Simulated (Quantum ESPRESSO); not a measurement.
# NaCl, rock salt type, strained in the (001) plane, stepped through biaxial strain in the plane, part 4 of 6

Wanted: a table for NaCl, rock salt type, strained in the (001) plane against biaxial strain in the plane, and what can be fitted to it.

Quantum ESPRESSO 7.5; plane-wave DFT, PBE, GBRV ultrasoft pseudopotentials.

So far. Step 6 (Relaxing cell and ions, -3 %):  The last row is no step: it is a fresh SCF in the final cell with a new plane-wave basis, -0 meV from the row before.

## Step 7: Self-consistent run, -3 %

m1.scf.in

```
&control
  prefix = 'm1.scf'
  outdir = './out'
  pseudo_dir = './pseudo'
  calculation = 'scf'
  tprnfor = .true.
/
&system
  ibrav = 0
  nat = 4
  ntyp = 2
  ecutwfc = 40
  ecutrho = 200
  occupations = 'fixed'
  nbnd = 20
/
&electrons
  conv_thr = 1e-09
  mixing_beta = 0.6
  electron_maxstep = 120
/
ATOMIC_SPECIES
  Na  22.9898  na_pbe_v1.5.uspp.F.UPF
  Cl  35.4500  cl_pbe_v1.4.uspp.F.UPF
CELL_PARAMETERS angstrom
  3.90973960200000 0.00000000000000 0.00000000000000
  0.00000000000000 3.90973960200000 0.00000000000000
  0.00000000000000 0.00000000000000 5.79131871800000
ATOMIC_POSITIONS crystal
  Na  0.000000000000 0.000000000000 0.000000000000
  Cl  0.500000000000 0.500000000000 0.000000000000
  Na  0.500000000000 0.500000000000 0.500000000000
  Cl  0.000000000000 0.000000000000 0.500000000000
K_POINTS automatic
  6 6 6 0 0 0
```

The run is started by

```sh
$ OMP_NUM_THREADS=1 mpirun -n 4 pw.x -nk 4 -in m1.scf.in > m1.scf.out
```

What it wrote:

```text
[banner, memory and clock lines left out]
Program PWSCF v.7.5 starts
[...]
Message from routine setup:
[...]
number of electrons       =        32.00
     number of Kohn-Sham states=           20
     kinetic-energy cutoff     =      40.0000  Ry
     charge density cutoff     =     200.0000  Ry
[...]
number of k points=    40
[...]
Dense  grid:    28565 G-vectors     FFT dimensions: (  36,  36,  50)
[...]
negative rho (up, down):  3.109E-02 0.000E+00
     Starting wfcs are   18 randomized atomic wfcs +    2 random wfcs
[...]
negative rho (up, down):  3.201E-02 0.000E+00
[...]
estimated scf accuracy    <       0.10056691 Ry
[...]
negative rho (up, down):  3.104E-02 0.000E+00
[...]
estimated scf accuracy    <       0.00846953 Ry
[...]
negative rho (up, down):  3.032E-02 0.000E+00
[...]
estimated scf accuracy    <       0.00077093 Ry
[...]
negative rho (up, down):  3.039E-02 0.000E+00
[...]
estimated scf accuracy    <       0.00003799 Ry
[...]
negative rho (up, down):  3.039E-02 0.000E+00
[...]
estimated scf accuracy    <       0.00000215 Ry
[...]
negative rho (up, down):  3.037E-02 0.000E+00
[...]
estimated scf accuracy    <       0.00000110 Ry
[...]
negative rho (up, down):  3.037E-02 0.000E+00
[...]
estimated scf accuracy    <          4.8E-09 Ry
[...]
negative rho (up, down):  3.037E-02 0.000E+00
[...]
highest occupied, lowest unoccupied level (ev):     1.1147    6.2539
!    total energy              =    -257.80504858 Ry
     estimated scf accuracy    <          4.1E-10 Ry
[...]
one-electron contribution =    -162.48954868 Ry
     hartree contribution      =      90.62642607 Ry
     xc contribution           =     -47.82124931 Ry
     ewald contribution        =    -138.12067666 Ry
     convergence has been achieved in   8 iterations
     negative rho (up, down):  3.037E-02 0.000E+00
[...]
Total force =     0.000000     Total SCF correction =     0.000000
[...]
```

Run time: 7.8 s. Hardware: 4 MPI ranks of Intel Xeon Platinum 8375C at 2.90GHz (Ice Lake), shared host; peak memory 0.37 GiB; 30 s of CPU time.

This step gave:

- free energy: -3507.6164 eV
- conduction bottom, on the run's zero: 6.254 eV
- gap by band count: 5.139 eV

## Step 8: Complex bands with pwcond.x, -3 %

m1.cbs.in

```
&inputcond
  outdir = './out'
  prefixl = 'm1.scf'
  band_file = 'm1.cbs'
  ikind = 0
  ewind = 4.0
  epsproj = 1e-05
  nz1 = 7
  energy0 = 7.5
  denergy = -0.15
/
3
  0.00000000 0.00000000 1.00000000
  0.50000000 0.00000000 1.00000000
  0.50000000 0.50000000 1.00000000
58
```

The run is started by

```sh
$ OMP_NUM_THREADS=1 mpirun -n 4 pwcond.x -in m1.cbs.in > m1.cbs.out
```

What it wrote:

```text
[banner, memory and clock lines left out]
Program PWCOND v.7.5 starts
[citation notice left out]

[...]
./out/m1.scf.save/

[...]
negative rho (up, down):  3.037E-02 0.000E+00
     Reading collected, re-writing distributed wavefunctions

===== INPUT FILE containing the left lead =====

     GEOMETRY:

     lattice parameter (alat)  =       7.3883  a.u.
     the volume                =     597.4062 (a.u.)^3
     the cross section         =      54.5875 (a.u.)^2
     l of the unit cell        =       1.4813 (alat)
[...]
Right moving states:
   k1(2pi/a)   k2(2pi/a)   E-Ef (eV)
  -0.2467466  -0.0000000  -0.9000000
  -0.2467466  -0.0000000  -0.9000000
 Left moving states:
   k1(2pi/a)   k2(2pi/a)   E-Ef (eV)
   0.2467466  -0.0000000  -0.9000000
   0.2467466  -0.0000000  -0.9000000

---  E-Ef =   -1.0500000  k =    0.5000000   0.5000000
---  ie =         58  ik =          3
 Nchannels of the left tip =            2
 Right moving states:
   k1(2pi/a)   k2(2pi/a)   E-Ef (eV)
  -0.3557275  -0.0000000  -1.0500000
  -0.3557275  -0.0000000  -1.0500000
 Left moving states:
   k1(2pi/a)   k2(2pi/a)   E-Ef (eV)
   0.3557275  -0.0000000  -1.0500000
   0.3557275  -0.0000000  -1.0500000

[...]
```

Wall time 1.8 min (4 MPI ranks); peak memory 0.28 GiB; 7.3 min of CPU time.

K across = (0, 0) in the cell's reciprocal vectors; values within 0.0025 1/Å of each other count once, columns are sorted by size at each energy, a dash where no further value was kept. Table of Im kz of the slowest decaying states by energy, zero at the highest filled level of the SCF mesh:

```
energy (eV)  decay 1 (Å⁻¹)  decay 2 (Å⁻¹)  decay 3 (Å⁻¹)
      -1.05           0.64          0.879           1.59
      -0.60           0.19          0.882           1.55
      -0.30          0.882           1.52           1.74
       0.00          0.024          0.151          0.879
       0.15          0.152          0.354          0.877
       0.60          0.276          0.585          0.869
       1.05          0.335          0.695          0.859
       1.35          0.358          0.743           0.85
       1.80          0.379          0.792          0.835
       2.25          0.386          0.816          0.825
       2.55          0.384          0.803           0.84
       3.00          0.372           0.78          0.855
       3.45           0.35          0.755          0.863
       3.90          0.315          0.727          0.865
       4.20          0.283          0.706          0.863
       4.65          0.213          0.671          0.857
       5.10          0.064          0.632          0.847
       5.40          0.602          0.839          0.882
       5.85          0.553          0.808          0.823
       6.30          0.493          0.726          0.803
       6.75          0.417          0.633           0.78
       7.05          0.349          0.562          0.762
       7.50          0.146          0.432          0.732
```

## Step 9: Variable-cell relaxation, 3 %

m7.relax.in

```
&control
  prefix = 'm7.relax'
  outdir = './out'
  pseudo_dir = './pseudo'
  nstep = 40
  forc_conv_thr = 0.001
  calculation = 'vc-relax'
/
&system
  ibrav = 0
  nat = 4
  ntyp = 2
  ecutwfc = 50
  ecutrho = 250
  occupations = 'fixed'
/
&electrons
  conv_thr = 1e-10
  mixing_beta = 0.6
  electron_maxstep = 120
/
&ions
/
&cell
  cell_dofree = 'z'
  press_conv_thr = 0.3
/
ATOMIC_SPECIES
  Na  22.9898  na_pbe_v1.5.uspp.F.UPF
  Cl  35.4500  cl_pbe_v1.4.uspp.F.UPF
CELL_PARAMETERS angstrom
  4.15157916552000 0.00000000000000 0.00000000000000
  0.00000000000000 4.15157916552000 0.00000000000000
  0.00000000000000 0.00000000000000 5.70021677800000
ATOMIC_POSITIONS crystal
  Na  0.000000000000 0.000000000000 0.000000000000
  Cl  0.500000000000 0.500000000000 0.000000000000
  Na  0.500000000000 0.500000000000 0.500000000000
  Cl  0.000000000000 0.000000000000 0.500000000000
K_POINTS automatic
  6 6 6 0 0 0
```

The run is started by

```sh
$ OMP_NUM_THREADS=1 mpirun -n 4 pw.x -nk 4 -in m7.relax.in > m7.relax.out
```

What it wrote:

```text
[banner, memory and clock lines left out]
Program PWSCF v.7.5 starts
[...]
Message from routine setup:
[...]
number of electrons       =        32.00
     number of Kohn-Sham states=           16
     kinetic-energy cutoff     =      50.0000  Ry
     charge density cutoff     =     250.0000  Ry
[...]
number of k points=    40
[...]
Dense  grid:    44199 G-vectors     FFT dimensions: (  40,  40,  60)
[...]
negative rho (up, down):  3.058E-02 0.000E+00
     Starting wfcs are   18 randomized atomic wfcs
[...]
negative rho (up, down):  3.138E-02 0.000E+00
[...]
estimated scf accuracy    <       0.11907403 Ry
[...]
negative rho (up, down):  3.039E-02 0.000E+00
[...]
estimated scf accuracy    <       0.01264692 Ry
[...]
negative rho (up, down):  2.957E-02 0.000E+00
[...]
estimated scf accuracy    <       0.00104824 Ry
[...]
negative rho (up, down):  2.966E-02 0.000E+00
[...]
estimated scf accuracy    <       0.00030965 Ry
[...]
negative rho (up, down):  2.975E-02 0.000E+00
[...]
estimated scf accuracy    <       0.00003967 Ry
[...]
negative rho (up, down):  2.971E-02 0.000E+00
[...]
estimated scf accuracy    <       0.00002067 Ry
[...]
negative rho (up, down):  2.970E-02 0.000E+00
[...]
estimated scf accuracy    <       0.00000042 Ry
[...]
negative rho (up, down):  2.969E-02 0.000E+00
[...]
estimated scf accuracy    <          3.2E-09 Ry
[...]
negative rho (up, down):  2.968E-02 0.000E+00
[...]
estimated scf accuracy    <          8.3E-09 Ry
[...]
negative rho (up, down):  2.969E-02 0.000E+00
[...]
estimated scf accuracy    <          2.7E-10 Ry
[...]
negative rho (up, down):  2.969E-02 0.000E+00
[...]
highest occupied level (ev):     0.3642
!    total energy              =    -257.80608720 Ry
     estimated scf accuracy    <          5.0E-13 Ry
[...]
one-electron contribution =    -170.01679636 Ry
     hartree contribution      =      93.42003317 Ry
     xc contribution           =     -47.74625864 Ry
     ewald contribution        =    -133.46306537 Ry
     convergence has been achieved in  11 iterations
     negative rho (up, down):  2.969E-02 0.000E+00
[...]
Total force =     0.000000     Total SCF correction =     0.000000
[...]
negative rho (up, down):  2.969E-02 0.000E+00
[...]
negative rho (up, down):  2.968E-02 0.000E+00
[...]
negative rho (up, down):  2.968E-02 0.000E+00
[...]
estimated scf accuracy    <       0.00000015 Ry
[...]
negative rho (up, down):  2.968E-02 0.000E+00
[...]
estimated scf accuracy    <       0.00000001 Ry
[...]
negative rho (up, down):  2.968E-02 0.000E+00
[...]
estimated scf accuracy    <          9.9E-10 Ry
[...]
negative rho (up, down):  2.968E-02 0.000E+00
[...]
highest occupied level (ev):     0.3718
!    total energy              =    -257.80611828 Ry
     estimated scf accuracy    <          6.9E-11 Ry
[...]
one-electron contribution =    -169.94261785 Ry
     hartree contribution      =      93.39280273 Ry
     xc contribution           =     -47.74704921 Ry
     ewald contribution        =    -133.50925394 Ry
     convergence has been achieved in   4 iterations
     negative rho (up, down):  2.968E-02 0.000E+00
[...]
Total force =     0.000000     Total SCF correction =     0.000000
[...]
negative rho (up, down):  2.968E-02 0.000E+00
[...]
WARNING: bfgs curvature condition failed, Theta= 0.864
[...]
negative rho (up, down):  2.967E-02 0.000E+00
[...]
negative rho (up, down):  2.968E-02 0.000E+00
[...]
estimated scf accuracy    <       0.00000018 Ry
[...]
negative rho (up, down):  2.968E-02 0.000E+00
[...]
estimated scf accuracy    <       0.00000001 Ry
[...]
negative rho (up, down):  2.968E-02 0.000E+00
[...]
estimated scf accuracy    <          1.2E-09 Ry
[...]
negative rho (up, down):  2.968E-02 0.000E+00
[...]
estimated scf accuracy    <          8.3E-11 Ry
[...]
negative rho (up, down):  2.968E-02 0.000E+00
[...]
estimated scf accuracy    <          7.6E-12 Ry
[...]
negative rho (up, down):  2.968E-02 0.000E+00
[...]
highest occupied level (ev):     0.3802
!    total energy              =    -257.80614963 Ry
     estimated scf accuracy    <          3.8E-13 Ry
[...]
one-electron contribution =    -169.86119317 Ry
     hartree contribution      =      93.36299832 Ry
     xc contribution           =     -47.74793988 Ry
     ewald contribution        =    -133.56001491 Ry
     convergence has been achieved in   6 iterations
     negative rho (up, down):  2.968E-02 0.000E+00
[...]
Total force =     0.000000     Total SCF correction =     0.000000
[...]
negative rho (up, down):  2.968E-02 0.000E+00
[...]
negative rho (up, down):  2.967E-02 0.000E+00
[...]
negative rho (up, down):  2.967E-02 0.000E+00
[...]
estimated scf accuracy    <       0.00000042 Ry
[...]
negative rho (up, down):  2.967E-02 0.000E+00
[...]
estimated scf accuracy    <       0.00000003 Ry
[...]
negative rho (up, down):  2.967E-02 0.000E+00
[...]
estimated scf accuracy    <          2.9E-09 Ry
[...]
negative rho (up, down):  2.967E-02 0.000E+00
[...]
estimated scf accuracy    <          1.9E-10 Ry
[...]
negative rho (up, down):  2.967E-02 0.000E+00
[...]
estimated scf accuracy    <          1.6E-11 Ry
[...]
negative rho (up, down):  2.967E-02 0.000E+00
[...]
estimated scf accuracy    <          1.8E-12 Ry
[...]
negative rho (up, down):  2.967E-02 0.000E+00
[...]
highest occupied level (ev):     0.3929
!    total energy              =    -257.80619102 Ry
     estimated scf accuracy    <          4.7E-13 Ry
[...]
one-electron contribution =    -169.73928447 Ry
     hartree contribution      =      93.31843550 Ry
     xc contribution           =     -47.74927781 Ry
     ewald contribution        =    -133.63606425 Ry
     convergence has been achieved in   7 iterations
     negative rho (up, down):  2.967E-02 0.000E+00
[...]
Total force =     0.000000     Total SCF correction =     0.000000
[...]
negative rho (up, down):  2.967E-02 0.000E+00
[...]
negative rho (up, down):  2.965E-02 0.000E+00
[...]
negative rho (up, down):  2.965E-02 0.000E+00
[...]
estimated scf accuracy    <       0.00000097 Ry
[...]
negative rho (up, down):  2.966E-02 0.000E+00
[...]
estimated scf accuracy    <       0.00000008 Ry
[...]
negative rho (up, down):  2.966E-02 0.000E+00
[...]
estimated scf accuracy    <          7.5E-09 Ry
[...]
negative rho (up, down):  2.966E-02 0.000E+00
[...]
estimated scf accuracy    <          4.9E-10 Ry
[...]
negative rho (up, down):  2.966E-02 0.000E+00
[...]
estimated scf accuracy    <          4.2E-11 Ry
[...]
negative rho (up, down):  2.966E-02 0.000E+00
[...]
estimated scf accuracy    <          1.1E-11 Ry
[...]
negative rho (up, down):  2.966E-02 0.000E+00
[...]
estimated scf accuracy    <          1.1E-12 Ry
[...]
negative rho (up, down):  2.966E-02 0.000E+00
[...]
highest occupied level (ev):     0.4120
!    total energy              =    -257.80624005 Ry
     estimated scf accuracy    <          5.8E-15 Ry
[...]
one-electron contribution =    -169.55701691 Ry
     hartree contribution      =      93.25202156 Ry
     xc contribution           =     -47.75131631 Ry
     ewald contribution        =    -133.74992839 Ry
     convergence has been achieved in   8 iterations
     negative rho (up, down):  2.966E-02 0.000E+00
[...]
Total force =     0.000000     Total SCF correction =     0.000000
[...]
negative rho (up, down):  2.966E-02 0.000E+00
[...]
negative rho (up, down):  2.963E-02 0.000E+00
[...]
negative rho (up, down):  2.963E-02 0.000E+00
[...]
estimated scf accuracy    <       0.00000212 Ry
[...]
negative rho (up, down):  2.964E-02 0.000E+00
[...]
estimated scf accuracy    <       0.00000018 Ry
[...]
negative rho (up, down):  2.964E-02 0.000E+00
[...]
estimated scf accuracy    <       0.00000002 Ry
[...]
negative rho (up, down):  2.964E-02 0.000E+00
[...]
estimated scf accuracy    <          1.0E-09 Ry
[...]
negative rho (up, down):  2.964E-02 0.000E+00
[...]
estimated scf accuracy    <          8.8E-11 Ry
[...]
negative rho (up, down):  2.964E-02 0.000E+00
[...]
estimated scf accuracy    <          1.6E-11 Ry
[...]
negative rho (up, down):  2.964E-02 0.000E+00
[...]
estimated scf accuracy    <          2.7E-12 Ry
[...]
negative rho (up, down):  2.964E-02 0.000E+00
[...]
highest occupied level (ev):     0.4408
!    total energy              =    -257.80628298 Ry
     estimated scf accuracy    <          7.4E-14 Ry
[...]
one-electron contribution =    -169.28495519 Ry
     hartree contribution      =      93.15335485 Ry
     xc contribution           =     -47.75443930 Ry
     ewald contribution        =    -133.92024334 Ry
     convergence has been achieved in   8 iterations
     negative rho (up, down):  2.964E-02 0.000E+00
[...]
Total force =     0.000000     Total SCF correction =     0.000000
[...]
negative rho (up, down):  2.964E-02 0.000E+00
[...]
negative rho (up, down):  2.962E-02 0.000E+00
[...]
negative rho (up, down):  2.962E-02 0.000E+00
[...]
estimated scf accuracy    <       0.00000089 Ry
[...]
negative rho (up, down):  2.962E-02 0.000E+00
[...]
estimated scf accuracy    <       0.00000007 Ry
[...]
negative rho (up, down):  2.962E-02 0.000E+00
[...]
estimated scf accuracy    <          6.6E-09 Ry
[...]
negative rho (up, down):  2.962E-02 0.000E+00
[...]
estimated scf accuracy    <          4.3E-10 Ry
[...]
negative rho (up, down):  2.962E-02 0.000E+00
[...]
estimated scf accuracy    <          3.8E-11 Ry
[...]
negative rho (up, down):  2.962E-02 0.000E+00
[...]
estimated scf accuracy    <          8.5E-12 Ry
[...]
negative rho (up, down):  2.962E-02 0.000E+00
[...]
estimated scf accuracy    <          1.1E-12 Ry
[...]
negative rho (up, down):  2.962E-02 0.000E+00
[...]
highest occupied level (ev):     0.4593
!    total energy              =    -257.80629033 Ry
     estimated scf accuracy    <          1.0E-14 Ry
[...]
one-electron contribution =    -169.11187178 Ry
     hartree contribution      =      93.09088211 Ry
     xc contribution           =     -47.75647778 Ry
     ewald contribution        =    -134.02882287 Ry
     convergence has been achieved in   8 iterations
     negative rho (up, down):  2.962E-02 0.000E+00
[...]
Total force =     0.000000     Total SCF correction =     0.000000
[...]
negative rho (up, down):  2.962E-02 0.000E+00
[...]
number of electrons       =        32.00
     number of Kohn-Sham states=           16
     kinetic-energy cutoff     =      50.0000  Ry
     charge density cutoff     =     250.0000  Ry
[...]
number of k points=    40
[...]
Dense  grid:    43685 G-vectors     FFT dimensions: (  40,  40,  54)
[...]
negative rho (up, down):  3.094E-02 0.000E+00
     Starting wfcs are   18 randomized atomic wfcs
[...]
negative rho (up, down):  3.154E-02 0.000E+00
[...]
estimated scf accuracy    <       0.10872879 Ry
[...]
negative rho (up, down):  3.061E-02 0.000E+00
[...]
estimated scf accuracy    <       0.00945076 Ry
[...]
negative rho (up, down):  2.994E-02 0.000E+00
[...]
estimated scf accuracy    <       0.00082005 Ry
[...]
negative rho (up, down):  3.002E-02 0.000E+00
[...]
estimated scf accuracy    <       0.00006053 Ry
[...]
negative rho (up, down):  3.008E-02 0.000E+00
[...]
estimated scf accuracy    <       0.00000576 Ry
[...]
negative rho (up, down):  3.006E-02 0.000E+00
[...]
estimated scf accuracy    <       0.00000523 Ry
[...]
negative rho (up, down):  3.005E-02 0.000E+00
[...]
estimated scf accuracy    <       0.00000074 Ry
[...]
negative rho (up, down):  3.004E-02 0.000E+00
[...]
estimated scf accuracy    <       0.00000001 Ry
[...]
negative rho (up, down):  3.004E-02 0.000E+00
[...]
estimated scf accuracy    <          8.9E-10 Ry
[...]
negative rho (up, down):  3.004E-02 0.000E+00
[...]
estimated scf accuracy    <          4.7E-10 Ry
[...]
negative rho (up, down):  3.004E-02 0.000E+00
[...]
estimated scf accuracy    <          8.1E-11 Ry
[...]
negative rho (up, down):  3.004E-02 0.000E+00
[...]
estimated scf accuracy    <          1.9E-12 Ry
[...]
negative rho (up, down):  3.004E-02 0.000E+00
[...]
```

Wall time 71 s (4 MPI ranks); peak memory 0.48 GiB.

Step by step:

```
step  energy less that of the first step (eV)  largest force (eV/Å)  volume (Å³)
   1                                   0.0000                0.0000        98.25
   2                                  -0.0004                0.0000        98.14
   3                                  -0.0008                0.0000        98.02
   4                                  -0.0014                0.0000        97.84
   5                                  -0.0021                0.0000        97.57
   6                                  -0.0027                0.0000        97.17
   7                                  -0.0028                0.0000        96.91
   8                                  -0.0025                0.0000        96.91
```

```
conventional cell, symmetrised  before  after  change
                         a (Å)   4.152  4.152  +0.0 %
                         b (Å)   4.152  4.152  +0.0 %
                         c (Å)   5.700  5.623  -1.4 %
              volume (Å³/atom)   24.56  24.23  -1.4 %
```

The relaxed structure:

```xyz
4
Lattice="4.1516 0.0000 0.0000 0.0000 4.1516 0.0000 0.0000 0.0000 5.6228" Properties=species:S:1:pos:R:3 pbc="T T T"
Na    0.0000    0.0000    0.0000
Cl    2.0758    2.0758    0.0000
Na    2.0758    2.0758    2.8114
Cl    0.0000    0.0000    2.8114
```

 The last row is no step: it is a fresh SCF in the final cell with a new plane-wave basis, +0 meV from the row before.

Numbers from this step:

```
free energy                    : -3507.6330 eV
valence top, on the run's zero : 0.4593 eV
```

(Part 4 of 6 ends here.)

[Logs are printed without paths, hosts, clocks, repeated set-up lines and the standing remarks that a program may print on its own settings, such as how far it seeks lower states.]

[Hosts, paths, dates, database ids (printed as entryN), source tags and the programs' standing remarks are cut or masked in the printed files.]

[Maps of the electrostatic potential energy from the unnamed code leave out the sawtooth potential of an applied field or a dipole correction, so their vacuum need not be flat; planar profiles and work functions include it.]
